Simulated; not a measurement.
# Is the response still linear at 0.3 V/Å? 1T-ZnBr2 bilayer, AA

The dipole of a slab grows in proportion to a weak field along its normal. Does the weak-field slope carry to a strong field?

**Method.** Plane waves with PAW datasets (the program's set soft_2), PBE-D3(BJ); atoms held at their relaxed places, 18 Å of vacuum, dipole correction, cell area 12.14 Å², 18×18 k-points, smearing 0.02585 eV. Without field the slab has a gap of 3.39 eV.

| run | field (V/Å) | dipole (e·Å) |
| --- | --- | --- |
| run 1 | −0.10 | −0.06166 |
| run 2 | 0.00 | 0.00000 |
| run 3 | 0.10 | 0.06166 |
| run 4 | 0.30 | ? |

**Question.** What value belongs in the row marked “?”, and how far can the other rows tell?

A least-squares line through the 3 rows shown has slope 0.616600 and intercept 0.000000; no row lies more than 0.00001 e·Å off it. A perfect conductor with that slope would be 180.95 × 0.61660 / 12.14 = 9.19 Å thick. At 0.30 it gives 0.616600 × 0.30 + 0.000000 = 0.18498 e·Å, beyond the rows fitted. Rounding and scatter of the rows alone allow about ±0.00001 e·Å there.

The run itself gives 0.18506 e·Å: a miss of +0.00008 e·Å. That is under 1 % of the induced dipole, so the response is still linear.

**Limits.** Ions are held, so this is the electronic response. Of the series that stay linear within 1 %, this collection keeps about one in seven, and it keeps all that bend.

Wall times in the study that this comes from, which may hold more runs than are used here (PBE-D3(BJ), ZnBr2, 6 atoms, cutoff 420 eV), all on 4 threads of AMD EPYC (Zen 3), shared host:

| run | k-mesh | runs | wall time |
| --- | --- | --- | --- |
| cell relaxation | 12×12×1 | 1 | 2.3 min |
| SCF, bands and DOS | 18×18×1 | 1 | 34 s |
| SCF and bands | 18×18×1 | 4 | 33 to 37 s each |
